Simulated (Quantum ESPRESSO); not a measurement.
# Angle-resolved view of the (110) face of zinc-blende ZnS (14-atom slab)

How far below the vacuum do the levels of the (110) face of zinc-blende ZnS (14-atom slab) lie, and where along the normal do they sit?

Method: DFT, PBEsol, plane waves, ultrasoft GBRV pseudopotentials, scalar-relativistic, in Quantum ESPRESSO 7.5.

## (1) Starting point

The cell holds 14 atoms: 7 S and 7 Zn. Cell: a = 3.825 Å, b = 5.409 Å, c = 25.774 Å, α = 90.0°, β = 90.0°, γ = 90.0°. It derives from ZnS. How the cell was made: stoichiometric; both faces alike; atomic planes: 7. Regions: L1, 2 atoms (1 Zn and 1 S); L2, 2 atoms (1 S and 1 Zn); L3, 2 atoms (1 S and 1 Zn); mid, 2 atoms (1 Zn and 1 S); rest, 6 atoms (3 Zn and 3 S). Vacuum lies along c.

## (2) Relaxation

Levels and vacuum steps follow bond lengths, so the atoms are relaxed first. 6 atoms are held to stand for the bulk.

relax.in

```
&control
  calculation = 'relax'
  prefix = 'pes'
  outdir = './tmp'
  pseudo_dir = './pp'
  tprnfor = .true.
  nstep = 45
  forc_conv_thr = 0.00117
/
&system
  ibrav = 0
  nat = 14
  ntyp = 2
  ecutwfc = 40.0
  ecutrho = 200.0
  occupations = 'smearing'
  nbnd = 103
  smearing = 'fd'
  degauss = 0.00147
/
&electrons
  conv_thr = 8.4e-08
  mixing_beta = 0.3
  electron_maxstep = 120
  mixing_mode = 'local-TF'
/
&ions
/
ATOMIC_SPECIES
S 32.0600 s_pbesol_v1.4.uspp.F.UPF
Zn 65.3800 zn_pbesol_v1.uspp.F.UPF
CELL_PARAMETERS angstrom
 3.824740579 0.000000000 0.000000000
 0.000000000 5.409000000 0.000000000
 0.000000000 0.000000000 25.774221738
ATOMIC_POSITIONS crystal
S 0.500000000 0.250000000 0.728410810
Zn 0.000000000 0.000000000 0.712891428
Zn 0.500000000 0.500000000 0.648394028
S 1.000000000 0.750000000 0.648394028
Zn 0.000000000 0.000000000 0.574197014 0 0 0
S 0.500000000 0.250000000 0.574197014 0 0 0
Zn 0.500000000 0.500000000 0.500000000 0 0 0
S 1.000000000 0.750000000 0.500000000 0 0 0
Zn 0.000000000 0.000000000 0.425802986 0 0 0
S 0.500000000 0.250000000 0.425802986 0 0 0
Zn 0.500000000 0.500000000 0.351605972
S 1.000000000 0.750000000 0.351605972
Zn 0.000000000 0.000000000 0.287108572
S 0.500000000 0.250000000 0.271589190
K_POINTS automatic
6 4 1 0 0 0
```

Run with:

```bash
$ OMP_NUM_THREADS=1 mpirun -n 4 pw.x -nk 2 -in relax.in > relax.out
```

The log of the run:

```text
Program PWSCF v.7.5 starts

     This program is part of the open-source Quantum ESPRESSO suite
     for quantum simulation of materials; please cite
         "P. Giannozzi et al., J. Phys.:Condens. Matter 21 395502 (2009);
         "P. Giannozzi et al., J. Phys.:Condens. Matter 29 465901 (2017);
         "P. Giannozzi et al., J. Chem. Phys. 152 154105 (2020);
          URL
     in publications or presentations arising from this work. More details at

     Parallel version (MPI & OpenMP), running on       4 processor cores
     Number of MPI processes:                 4
     Threads/MPI process:                     1

     MPI processes distributed on     1 nodes
     83689 MiB available memory on the printing compute node when the environment starts

     Current dimensions of program PWSCF are:
     Max number of different atomic species (ntypx) = 10
     Max number of k-points (npk) =  40000
     Max angular momentum in pseudopotentials (lmaxx) =  4
     Message from routine setup:
     using ibrav=0 with symmetry is DISCOURAGED, use correct ibrav instead

     K-points division:     npool     =       2
     R & G space division:  proc/nbgrp/npool/nimage =       2
     Subspace diagonalization in iterative solution of the eigenvalue problem:
     a serial algorithm will be used

     Parallelization info
     --------------------
     sticks:   dense  smooth     PW     G-vecs:    dense   smooth      PW
     Min         587     472    138                85893    61568    9798
     Max         588     473    139                85896    61569    9805
     Sum        1175     945    277               171789   123137   19603

     Using Slab Decomposition

     bravais-lattice index     =            0
     lattice parameter (alat)  =       7.2277  a.u.
     unit-cell volume          =    3598.3311 (a.u.)^3
     number of atoms/cell      =           14
     number of atomic types    =            2
     number of electrons       =       182.00
     number of Kohn-Sham states=          103
     kinetic-energy cutoff     =      40.0000  Ry
     charge density cutoff     =     200.0000  Ry
     scf convergence threshold =      8.4E-08
     mixing beta               =       0.3000
     number of iterations used =            8  local-TF  mixing
     energy convergence thresh.=      1.0E-04
     force convergence thresh. =      1.2E-03
     Exchange-correlation= SLA  PW   PSX  PSC
                           (   1   4  10   8   0   0   0)
     nstep                     =           45

     celldm(1)=   7.227712  celldm(2)=   0.000000  celldm(3)=   0.000000
     celldm(4)=   0.000000  celldm(5)=   0.000000  celldm(6)=   0.000000

     crystal axes: (cart. coord. in units of alat)
               a(1) = (   1.000000   0.000000   0.000000 )
[...]
The total energy is F=E-TS. E is the sum of the following terms:
     one-electron contribution =  -14302.02327304 Ry
     hartree contribution      =    7157.45940324 Ry
     xc contribution           =    -350.69863679 Ry
     ewald contribution        =    4097.77893102 Ry

     convergence has been achieved in  12 iterations

[...]
Forces acting on atoms (cartesian axes, Ry/au):

[...]
atom   13 type  2   force =     0.00000000   -0.00112818    0.02720870
     atom   14 type  1   force =     0.00000000    0.00737683   -0.00428936

     Total force =     0.044495     Total SCF correction =     0.000428
     Energy error            =      2.3E-03 Ry
     Gradient error          =      2.7E-02 Ry/Bohr

     number of scf cycles    =   5
     number of bfgs steps    =   4

     energy             old  =   -3397.4813047229 Ry
     energy             new  =   -3397.4835755677 Ry

     CASE: energy            _new < energy            _old

     new trust radius        =       0.0582020817 bohr
     new conv_thr            =       0.0000000191 Ry

ATOMIC_POSITIONS (crystal)
[...]
Zn               0.0000000000        0.0000000000        0.4258029860    0   0   0
S                0.5000000000        0.2500000000        0.4258029860    0   0   0
[...]
Zn              -0.0000000000        0.0401476932        0.2885979405
S                0.5000000000        0.2412418754        0.2735587906

     XML data file
     NEW-OLD atomic charge density approx. for the potential

[...]
per-process dynamical memory:   212.3 Mb

     Self-consistent Calculation

[...]
Threshold (ethr) on eigenvalues was too large:
     Diagonalizing with lowered threshold

[...]
total energy              =   -3397.48615711 Ry
     estimated scf accuracy    <       0.00000019 Ry

     iteration #  9     ecut=    40.00 Ry     beta= 0.30
     Davidson diagonalization with overlap
     ethr =  1.06E-10,  avg # of iterations =  2.0

     negative rho (up, down):  1.253E-03 0.000E+00

     total cpu time spent up to now is      958.3 secs

     total energy              =   -3397.48615721 Ry
     estimated scf accuracy    <       0.00000009 Ry

     iteration # 10     ecut=    40.00 Ry     beta= 0.30
     Davidson diagonalization with overlap
     ethr =  4.80E-11,  avg # of iterations =  2.4

     negative rho (up, down):  1.262E-03 0.000E+00

     total cpu time spent up to now is      970.1 secs

     End of self-consistent calculation

[...]
k = 0.0000-0.3536 0.0000 ( 15396 PWs)   bands (ev):

[...]
4.8318   4.8783   5.1943   5.4555   5.4631   6.3003   6.4331

          k = 0.1667 0.0000 0.0000 ( 15407 PWs)   bands (ev):

  -124.1104-124.1104-123.9400-123.9400-123.9176-123.8849-123.8849 -78.5221
[...]
5.5239   5.5300   5.6787   5.7893   5.8371   6.0157   6.1227

          k = 0.1667 0.1768 0.0000 ( 15346 PWs)   bands (ev):

  -124.1104-124.1104-123.9400-123.9400-123.9176-123.8849-123.8849 -78.5221
[...]
-78.2684 -78.2657 -78.2657 -78.2477 -78.2476 -78.2472 -78.2266 -78.2266
   -78.2129 -78.2129 -78.2046 -78.2046 -12.1115 -11.9040 -11.6245 -11.4001
   -11.3737 -11.2204 -11.2099  -5.8542  -5.853
[key lines of the parts left out:]
the Fermi energy is     1.1252 ev
```

The job ended after 26 min (4 MPI ranks of Arm Neoverse V2, shared host).

The run was cut off at the time limit before the relaxation met all its tests.

[end of part 1 of 6]

[Logs are printed without paths, hosts, clocks, repeated set-up lines and the standing remarks that a program may print on its own settings, such as how far it seeks lower states.]

[Hosts, paths, dates, database ids (printed as entryN), source tags and the programs' standing remarks are cut or masked in the printed files.]

[Maps of the electrostatic potential energy from the unnamed code leave out the sawtooth potential of an applied field or a dipole correction, so their vacuum need not be flat; work functions include it.]
